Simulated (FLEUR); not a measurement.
## free-standing square Ni monolayer, spacing 2.356 A: anisotropy and exchange couplings by force theorems

Wanted: anisotropy and exchange couplings for free-standing square Ni monolayer, spacing 2.356 A, with the cost of each step.

Calculated with FLEUR MaX-R8.1; LDA (VWN); all-electron FLAPW film, Dirac cores, scalar-relativistic bands.

### Step 1. The structure

The cell holds 1 atom: 1 Ni. Cell: a = 2.356 Å, b = 2.356 Å, c = 14.000 Å, α = 90.0°, β = 90.0°, γ = 90.0°. Model lattice. Vacuum lies along c.

Structure file:

```xyz
1
Lattice="2.3560 0.0000 0.0000 0.0000 2.3560 0.0000 0.0000 0.0000 14.0000" Properties=species:S:1:pos:R:3
Ni    0.0000    0.0000    7.0000
```

### Step 2. Self-consistent state

The force theorems are single passes in this state's potential, so it has to be converged first.

No symmetry is used, so that later steps may turn the spins freely; k and −k are joined. FLEUR takes the sheet as a true film: the images along c are dropped, heights are typed in bohr, and the vacuum on both sides is semi-infinite. inpgen writes inp.xml from crystal.txt; cutoffs, mixing, functional, smearing and local orbitals are then set in the file. The k list scf (kpts.xml, not shown) is a Γ-centred 14×14×1 mesh; where the ranks do not divide the number of points, some are split in two of half the weight.

inp.xml

```
<?xml version="1.0" encoding="UTF-8" standalone="no"?>
<fleurInput fleurInputVersion="0.39">
   <comment>
      Ni
   </comment>
   <calculationSetup>
      <cutoffs Kmax="3.89" Gmax="11.7" GmaxXC="11.7" numbands="0"/>
      <scfLoop itmax="120" minDistance="0.00002" maxIterBroyd="15" imix="Anderson" alpha="0.03" precondParam="0.0" spinf="2.0" sdNocoIR="T"/>
      <coreElectrons ctail="F" frcor="F" kcrel="0" coretail_lmax="0"/>
      <xcFunctional name="vwn" relativisticCorrections="F"/>
      <magnetism jspins="2" l_noco="F" l_ss="F">
         <qss>0.0 0.0 0.0</qss>
         <mtNocoParams l_mperp="F" l_mtNocoPot="F" l_relaxSQA="F" mag_mixing_scheme="0" mix_RelaxWeightOffD="1.0" l_constrained="F" mix_constr="1.0"/>
         <sourceFreeMag l_sourceFree="F" l_scaleMag="F" mag_scale="1.0"/>
      </magnetism>
      <soc l_soc="F" theta="0.0" phi="0.0" spav="F"/>
      <expertModes spex="0" secvar="F"/>
      <geometryOptimization l_f="F" forcealpha="1.0" forcemix="BFGS" epsdisp="0.00001" epsforce="0.00001"/>
      <ldaU l_linMix="F" mixParam="0.05" spinf="1.0"/>
   </calculationSetup>
   <cell>
      <bzIntegration valenceElectrons="18.0" mode="hist" fermiSmearingEnergy="0.00183747">
         <kPointListSelection listName="scf"/>
         <xi:include xmlns:xi="http://www.w3.org/2001/XInclude" href="kpts.xml"> </xi:include>
      </bzIntegration>
      <xi:include xmlns:xi="http://www.w3.org/2001/XInclude" href="sym.xml"> </xi:include>
      <filmLattice scale="1.0" dVac="5.02" dTilda="7.52">
         <bravaisMatrixFilm>
            <row-1>    4.4521947495575995     0.0000000000000000</row-1>
            <row-2>    0.0000000000000000     4.4521947495575995</row-2>
         </bravaisMatrixFilm>
         <vacuumEnergyParameters vacuum="1" spinUp="-.25" spinDown="-.25"/>
         <vacuumEnergyParameters vacuum="2" spinUp="-.25" spinDown="-.25"/>
      </filmLattice>
   </cell>
   <atomSpecies>
      <species name="Nickel (Ni1.000" element="Ni" atomicNumber="28">
         <mtSphere radius="2.11" gridPoints="697" logIncrement="0.017"/>
         <atomicCutoffs lmax="8" lnonsphr="6"/>
         <electronConfig flipSpins="F">
            <coreConfig>(1s1/2) (2s1/2) (2p1/2) (2p3/2)</coreConfig>
            <valenceConfig>(3s1/2) (3p1/2) (3p3/2) (4s1/2) (3d3/2) (3d5/2)</valenceConfig>
            <stateOccupation state="(3d3/2)" spinUp="1.6" spinDown="1.6"/>
            <stateOccupation state="(3d5/2)" spinUp="2.9" spinDown="1.9"/>
         </electronConfig>
         <energyParameters s="4" p="4" d="3" f="4"/>
         <lo type="SCLO" l="0" n="3" eDeriv="0"/>
         <lo type="SCLO" l="1" n="3" eDeriv="0"/>
      </species>
   </atomSpecies>
   <atomGroups>
      <atomGroup species="Nickel (Ni1.000">
         <filmPos label="                   1">.0000000000 .0000000000 .0000000000</filmPos>
         <force calculate="T" relaxXYZ="TTT"/>
         <nocoParams  alpha="0.0" beta="0.0"/>
      </atomGroup>
   </atomGroups>
   <output dos="F" band="F" slice="F">
      <bandDOS minEnergy="-.5*Htr" maxEnergy="0.5*Htr" sigma="0.015" storeEVData="T"/>
      <plotting iplot="0" polar="F">
         <plot TwoD="T" vec1="  1.0  0.0  0.0" vec2="  0.0  1.0  0.0" vec3="  0.0  0.0  1.0" zero="  0.0  0.0 -0.5" file="plot"/>
      </plotting>
      <moessbauerParams electricFieldGradient="F" isomerShift="F" coreHyperfine="F" valenceHyperfine="F"/>
   </output>
</fleurInput>
```

crystal.txt

```
Ni
&input film=T cartesian=F /
2.35600000000  0.00000000000  0.00000000000
0.00000000000  2.35600000000  0.00000000000
0.00000000000  0.00000000000  1.00000000000
1.8897261246
1.0 1.0 1.0

1
28 0.00000000000  0.00000000000  0.00000000000 : 1.000

&kpt div1=14 div2=14 div3=1 gamma=T /
```

Command:

```sh
$ OMP_NUM_THREADS=1 inpgen -f crystal.txt -nosym -noco > inpgen.log  # inp.xml is then edited as shown
$ OMP_NUM_THREADS=1 mpirun -n 2 fleur_MPI > fleur.log
```

Log:

```text
Welcome to FLEUR        (www.flapw.de)
      MaX-Release 8.1          (www.max-centre.eu)

 ========== k-point set info ==========
 Selected k-point list: scf
 k-point list type: mesh
 0 x 0 x 0
 Number of k points: 100

 ------------Calculation Setup---------------------------
 Number of MPI-tasks      :            2
 Number of PE/node        :            2
 Number of OMP-threads    :            1
 k-points in parallel     :            2
 pe's per k-point         :            1
 No of k-point loops      :           50
 Eigenvalue solver        :       lapack
 Number of basis functions:          162
 Approximate size of matrices (H+S) per k-point:         0.001 GB
 --------------------------------------------------------
 Complex matrix made real
 Complex matrix made real
 Iteration:     1   Distance:      24.51638135 me/bohr^3
 Iteration:     2   Distance:      20.28685362 me/bohr^3
 Iteration:     3   Distance:       9.13290943 me/bohr^3
 Iteration:     4   Distance:       8.31758761 me/bohr^3
 Iteration:     5   Distance:       4.18189593 me/bohr^3
 Iteration:     6   Distance:       2.56354853 me/bohr^3
 Iteration:     7   Distance:       2.16307461 me/bohr^3
 Iteration:     8   Distance:       0.87108126 me/bohr^3
 Iteration:     9   Distance:       0.58869743 me/bohr^3
 Iteration:    10   Distance:       0.15487288 me/bohr^3
 Iteration:    11   Distance:       0.09917531 me/bohr^3
 Iteration:    12   Distance:       0.01907421 me/bohr^3
 Iteration:    13   Distance:       0.00875208 me/bohr^3
 Iteration:    14   Distance:       0.00430853 me/bohr^3
 Iteration:    15   Distance:       0.00317528 me/bohr^3
 Iteration:    16   Distance:       0.00313573 me/bohr^3
 Iteration:    17   Distance:       0.00263275 me/bohr^3
 Iteration:    18   Distance:       0.00065809 me/bohr^3
 Iteration:    19   Distance:       0.00045264 me/bohr^3
 Iteration:    20   Distance:       0.00027335 me/bohr^3
 Iteration:    21   Distance:       0.00016570 me/bohr^3
 Iteration:    22   Distance:       0.00002758 me/bohr^3
 Iteration:    23   Distance:       0.00000471 me/bohr^3

 ********************************************************************
 Run finished successfully
 Stop message:
   all done
 ********************************************************************

--- out.xml (last complete iteration) ---
<iteration numberForCurrentRun="   23" overallNumber="   23">
         <energyParameters units="Htr">
            <atomicEP atomType="1" spin="1" branch="4s" branchLowest="-3.96" branchHighest="1.63" value="-0.3420858584"/>
            <atomicEP atomType="1" spin="1" branch="4p" branchLowest="-2.51" branchHighest="2.28" value="-0.1997765436"/>
            <atomicEP atomType="1" spin="1" branch="3d" branchLowest="-9.99" branchHighest="-0.13" value="-0.2739080614"/>
            <atomicEP atomType="1" spin="1" branch="4f" branchLowest="-9.99" branchHighest="3.59" value="0.1212418838"/>
            <loAtomicEP atomType="1" spin="1" branch="3s" branchLowest="-35.90" branchHighest="-3.96" value="-3.9709795708"/>
            <loAtomicEP atomType="1" spin="1" branch="3p" branchLowest="-30.91" branchHighest="-2.51" value="-2.5318526896"/>
            <vacuumEP vacuum="1" spin="1" vzIR="-0.2841495641" vzInf="-0.0000234857" value="-0.2500234857"/>
            <vacuumEP vacuum="2" spin="1" vzIR="-0.2841495641" vzInf="-0.0000234857" value="-0.2500234857"/>
            <atomicEP atomType="1" spin="2" branch="4s" branchLowest="-3.92" branchHighest="1.65" value="-0.3375157660"/>
            <atomicEP atomType="1" spin="2" branch="4p" branchLowest="-2.47" branchHighest="2.30" value="-0.1964439976"/>
            <atomicEP atomType="1" spin="2" branch="3d" branchLowest="-9.99" branchHighest="-0.09" value="-0.2448581456"/>
            <atomicEP atomType="1" spin="2" branch="4f" branchLowest="-9.99" branchHighest="3.61" value="0.1237271646"/>
            <loAtomicEP atomType="1" spin="2" branch="3s" branchLowest="-35.88" branchHighest="-3.92" value="-3.9324273444"/>
            <loAtomicEP atomType="1" spin="2" branch="3p" branchLowest="-30.89" branchHighest="-2.47" value="-2.4944835934"/>
            <vacuumEP vacuum="1" spin="2" vzIR="-0.2868057877" vzInf="-0.0000234857" value="-0.2500234857"/>
            <vacuumEP vacuum="2" spin="2" vzIR="-0.2868057877" vzInf="-0.0000234857" value="-0.2500234857"/>
         </energyParameters>
         <bandgap value="0.0000000000" units="eV"/>
         <sumValenceSingleParticleEnergies value="-25.6099388503" units="Htr"/>
         <FermiEnergy value="-0.2050510469" units="Htr"/>
         <valenceDensity>
            <mtCharges spin="1">
               <mtCharge atomType="1" total="8.7168700" s="1.1764553" p="3.0607633" d="4.4740854" f="0.0041502"/>
            </mtCharges>
            <mtCharges spin="2">
               <mtCharge atomType="1" total="7.8059069" s="1.1700528" p="3.0642565" d="3.5662936" f="0.0039993"/>
            </mtCharges>
            <spinDependentCharge spin="1" total="9.4419220" interstitial="0.6206339" mtSpheres="8.7168700" vacuum1="0.0522090" vacuum2="0.0522090"/>
            <spinDependentCharge spin="2" total="8.5580783" interstitial="0.6357466" mtSpheres="7.8059069" vacuum1="0.0582124" vacuum2="0.0582124"/>
            <totalCharge value="18.0000003148"/>
         </valenceDensity>
         <coreStates atomType="     1" atomicNumber=" 28" spin="1" kinEnergy="    675.2872046986" eigValSum="   -429.6299542302" lostElectrons=" 0.000000">
            <state n="1" l="0" j="0.5" energy="-300.9951449151" weight="1.0000000000"/>
            <state n="2" l="0" j="0.5" energy="-35.8966391622" weight="1.0000000000"/>
            <state n="2" l="1" j="0.5" energy="-31.3399913444" weight="1.0000000000"/>
            <state n="2" l="1" j="1.5" energy="-30.6990894043" weight="2.0000000000"/>
         </coreStates>
         <coreStates atomType="     1" atomicNumber=" 28" spin="2" kinEnergy="    675.4680947333" eigValSum="   -429.5603218363" lostElectrons=" 0.000000">
            <state n="1" l="0" j="0.5" energy="-300.9948844987" weight="1.0000000000"/>
            <state n="2" l="0" j="0.5" energy="-35.8756849928" weight="1.0000000000"/>
            <state n="2" l="1" j="0.5" energy="-31.3241639704" weight="1.0000000000"/>
            <state n="2" l="1" j="1.5" energy="-30.6827941872" weight="2.0000000000"/>
         </coreStates>
         <allElectronCharges>
            <spinDependentCharge spin="1" total="14.4419220" interstitial="0.6206339" mtSpheres="13.7168700" vacuum1="0.0522090" vacuum2="0.0522090"/>
            <spinDependentCharge spin="2" total="13.5580783" interstitial="0.6357466" mtSpheres="12.8059069" vacuum1="0.0582124" vacuum2="0.0582124"/>
            <totalCharge value="28.0000003152"/>
         </allElectronCharges>
         <magneticMomentsInMTSpheres units="muBohr">
            <globalMagMoment atomType="1" vec="0.00000   0.00000   0.91096"/>
            <localMagMoment atomType="1" vec="0.00000   0.00000   0.91096"/>
         </magneticMomentsInMTSpheres>
         <moessbauerParams unitsHFF="kG" unitsIS="e/bohr^3" unitsEFG="Htr/bohr^2">
         </moessbauerParams>
         <totalEnergy value="    -1518.3313471137" units="Htr">
            <sumOfEigenvalues value="     -884.8002149169">
               <coreElectrons value="-859.1902760666"/>
               <valenceElectrons value="-25.6099388503"/>
            </sumOfEigenvalues>
            <densityCoulombPotentialIntegral value="-2345.7256598785"/>
            <densityEffectivePotentialIntegral value="-2426.5346968282"/>
            <chargeDenXCDenIntegral value="-61.0380876557"/>
            <FockExchangeEnergyValence value="0.0000000000"/>
            <FockExchangeEnergyCore value="0.0000000000"/>
            <atomTypeDependentContributions atomType="1">
               <electronNucleiInteractionDifferentMTs value="1819.5526217499"/>
               <MadelungTerm value="-6.6122896801"/>
            </atomTypeDependentContributions>
            <tkbTimesEntropy value="0.0009099852"/>
            <freeEnergy value="-1518.3322570989"/>
            <extrapolationTo0K value="-1518.3318021063"/>
         </totalEnergy>
         <densityConvergence units="me/bohr^3">
            <chargeDensity spin="1" distance="0.0000030811"/>
            <chargeDensity spin="2" distance="0.0000021763"/>
            <overallChargeDensity distance="0.0000047062"/>
            <spinDensity distance="0.0000025122"/>
         </densityConvergence>
      </iteration>
```

The job ended after 74 s (2 MPI ranks of Arm Neoverse N1, shared host; peak memory 0.31 GiB).

Numbers from this step:

| Item | Value |
| --- | --- |
| free energy | -41315.9255 eV |
| program's band gap on this mesh (in a metal only a level spacing) | 0 eV |
| magnetization | 0.8838 μB |
| final state | ferromagnetic |
| largest moment | 0.9110 μB |

After 23 cycles the largest moment stands at 0.911 μB.

### Step 3. Energy against the direction of the moments

Anisotropy is a small difference, so it is taken from sums over occupied states at a frozen potential, where most errors cancel.

One pass with spin–orbit coupling for each direction, from the saved density. Inversion lets half of the mesh serve, which the program's warning doesn't know. The k list mae (kpts.xml, not shown) is a Γ-centred 27×27×1 mesh.

inp.xml: that of step 2 with these lines changed.

```diff
@@ -6,4 +6,4 @@
    <calculationSetup>
-      <cutoffs Kmax="3.89" Gmax="11.7" GmaxXC="11.7" numbands="0"/>
-      <scfLoop itmax="120" minDistance="0.00002" maxIterBroyd="15" imix="Anderson" alpha="0.03" precondParam="0.0" spinf="2.0" sdNocoIR="T"/>
+      <cutoffs Kmax="3.89" Gmax="11.7" GmaxXC="11.7" numbands="21"/>
+      <scfLoop itmax="1" minDistance="0.00002" maxIterBroyd="15" imix="Anderson" alpha="0.03" precondParam="0.0" spinf="2.0" sdNocoIR="T"/>
       <coreElectrons ctail="F" frcor="F" kcrel="0" coretail_lmax="0"/>
@@ -15,3 +15,3 @@
       </magnetism>
-      <soc l_soc="F" theta="0.0" phi="0.0" spav="F"/>
+      <soc l_soc="T" theta="0.0" phi="0.0" spav="F"/>
       <expertModes spex="0" secvar="F"/>
@@ -22,3 +22,3 @@
       <bzIntegration valenceElectrons="18.0" mode="hist" fermiSmearingEnergy="0.00183747">
-         <kPointListSelection listName="scf"/>
+         <kPointListSelection listName="mae"/>
          <xi:include xmlns:xi="http://www.w3.org/2001/XInclude" href="kpts.xml"> </xi:include>
@@ -64,2 +64,5 @@
    </output>
+   <forceTheorem>
+      <MAE theta="0.0 1.5707963 1.5707963" phi="0.0 0.0 1.5707963"/>
+   </forceTheorem>
 </fleurInput>
```

Command:

```sh
$ OMP_NUM_THREADS=1 mpirun -n 2 fleur_MPI -warn_only > fleur.log
```

Log:

```text
[banner, memory and clock lines left out]
Welcome to FLEUR        (www.flapw.de)
      MaX-Release 8.1          (www.max-centre.eu)
 numbands is too small. Setting parameter to default value.
 changed numbands (input%neig) to           30
 numbands is too small. Setting parameter to default value.
 changed numbands (input%neig) to           30
************FLEUR-Warning*****************
Error message: k-point set is not compatible to missing time-reversal symmetry in calculation.
Error occurred in subroutine: gen_bz
Error from PE:0/2
Other PEs with error messages:
     1-k-point set is not compatible to missing time-reversal symmetry in calculation.
*****************************************

 ========== k-point set info ==========
 Selected k-point list: mae
 k-point list type: mesh
 0 x 0 x 0
 Number of k points: 366

 [... set-up left out ...]
 ********************************************************************
 Run finished successfully
 Stop message:
   Forcetheorem MAE
 ********************************************************************

--- out.xml (force theorem) ---
<Forcetheorem_MAE Angles="3" units="Htr">
            <Angle theta="0.0000000" phi="0.0000000" ev-sum="-25.610778779"/>
            <Angle theta="1.5707963" phi="0.0000000" ev-sum="-25.610815494"/>
            <Angle theta="1.5707963" phi="1.5707963" ev-sum="-25.610815494"/>
         </Forcetheorem_MAE>
```

Elapsed: 26 s, on 2 MPI ranks; peak memory 0.25 GiB; 52 s of CPU time.

Anisotropy energies, by row:

```tsv
axis	x	y	z	band energy less the first axis' (meV a cell)
z	0	0	1	0
x	1	0	0	-0.9991
y	0	1	0	-0.9991
```

Shape anisotropy is not in these numbers.

### Step 4. Cone spirals

A wider cone gives larger energy differences but is a harder test of the force theorem; spirals of any q fit in this cell.

All spins tilt by 30° and precess with wavevector q. The points are the irreducible ones of a 6×6×1 mesh. The k list spirals (kpts.xml, not shown) is a Γ-centred 24×24×1 mesh.

inp.xml: that of step 3 with these lines changed.

```diff
@@ -6,3 +6,3 @@
    <calculationSetup>
-      <cutoffs Kmax="3.89" Gmax="11.7" GmaxXC="11.7" numbands="21"/>
+      <cutoffs Kmax="3.89" Gmax="11.7" GmaxXC="11.7" numbands="0"/>
       <scfLoop itmax="1" minDistance="0.00002" maxIterBroyd="15" imix="Anderson" alpha="0.03" precondParam="0.0" spinf="2.0" sdNocoIR="T"/>
@@ -10,3 +10,3 @@
       <xcFunctional name="vwn" relativisticCorrections="F"/>
-      <magnetism jspins="2" l_noco="F" l_ss="F">
+      <magnetism jspins="2" l_noco="T" l_ss="T">
          <qss>0.0 0.0 0.0</qss>
@@ -15,3 +15,3 @@
       </magnetism>
-      <soc l_soc="T" theta="0.0" phi="0.0" spav="F"/>
+      <soc l_soc="F" theta="0.0" phi="0.0" spav="F"/>
       <expertModes spex="0" secvar="F"/>
@@ -22,3 +22,3 @@
       <bzIntegration valenceElectrons="18.0" mode="hist" fermiSmearingEnergy="0.00183747">
-         <kPointListSelection listName="mae"/>
+         <kPointListSelection listName="spirals"/>
          <xi:include xmlns:xi="http://www.w3.org/2001/XInclude" href="kpts.xml"> </xi:include>
@@ -54,3 +54,3 @@
          <force calculate="T" relaxXYZ="TTT"/>
-         <nocoParams  alpha="0.0" beta="0.0"/>
+         <nocoParams  alpha="0.0" beta="0.5235988"/>
       </atomGroup>
@@ -65,3 +65,14 @@
    <forceTheorem>
-      <MAE theta="0.0 1.5707963 1.5707963" phi="0.0 0.0 1.5707963"/>
+      <spinSpiralDispersion>
+         <q>0.00000000 0.00000000 0.00000000</q>
+         <q>0.00000000 0.16666667 0.00000000</q>
+         <q>0.00000000 0.33333333 0.00000000</q>
+         <q>0.00000000 0.50000000 0.00000000</q>
+         <q>0.16666667 0.16666667 0.00000000</q>
+         <q>0.16666667 0.33333333 0.00000000</q>
+         <q>0.16666667 0.50000000 0.00000000</q>
+         <q>0.33333333 0.33333333 0.00000000</q>
+         <q>0.33333333 0.50000000 0.00000000</q>
+         <q>0.50000000 0.50000000 0.00000000</q>
+      </spinSpiralDispersion>
    </forceTheorem>
```

Log:

```text
[banner, memory and clock lines left out]
Welcome to FLEUR        (www.flapw.de)
      MaX-Release 8.1          (www.max-centre.eu)
 qss = 0 ; not a spin-spiral!

 ========== k-point set info ==========
 Selected k-point list: spirals
 k-point list type: mesh
 0 x 0 x 0
 Number of k points: 576

 [... set-up left out ...]
 ********************************************************************
 Run finished successfully
 Stop message:
   Forcetheorem:SpinSpiralDispersion
 ********************************************************************

--- out.xml (force theorem) ---
<Forcetheorem_SSDISP qvectors="10" units="Htr">
            <Entry q="1" ev-sum="-25.6099336"/>
            <Entry q="2" ev-sum="-25.6097399"/>
            <Entry q="3" ev-sum="-25.6093590"/>
            <Entry q="4" ev-sum="-25.6092054"/>
            <Entry q="5" ev-sum="-25.6094848"/>
            <Entry q="6" ev-sum="-25.6091175"/>
            <Entry q="7" ev-sum="-25.6090196"/>
            <Entry q="8" ev-sum="-25.6088382"/>
            <Entry q="9" ev-sum="-25.6087563"/>
            <Entry q="10" ev-sum="-25.6087245"/>
         </Forcetheorem_SSDISP>
```

Run time: 4.9 min. Hardware: 2 MPI ranks; peak memory 0.38 GiB.

Spiral energies, by row:

```tsv
q1	q2	q3	band energy less that at q = 0 (meV a cell)
0	0	0	0
0	0.1667	0	5.271
0	0.3333	0	15.64
0	0.5	0	19.82
0.1667	0.1667	0	12.21
0.1667	0.3333	0	22.21
0.1667	0.5	0	24.87
0.3333	0.3333	0	29.81
0.3333	0.5	0	32.04
0.5	0.5	0	32.9
```

(Continued in part 2 of 2.)

[Logs and program files are shortened in this print: banners, set-up blocks, solver, clock and traceback lines can be left out without a mark of their own.]

[Logs are printed without paths, hosts, clocks, repeated set-up lines and the standing remarks that a program may print on its own settings, such as how far it seeks lower states.]

[Hosts, paths, dates, database ids (printed as entryN), source tags and the programs' standing remarks are cut or masked in the printed files.]

[Where a cell is said to come from a database of computed structures, the database is the Materials Project.]
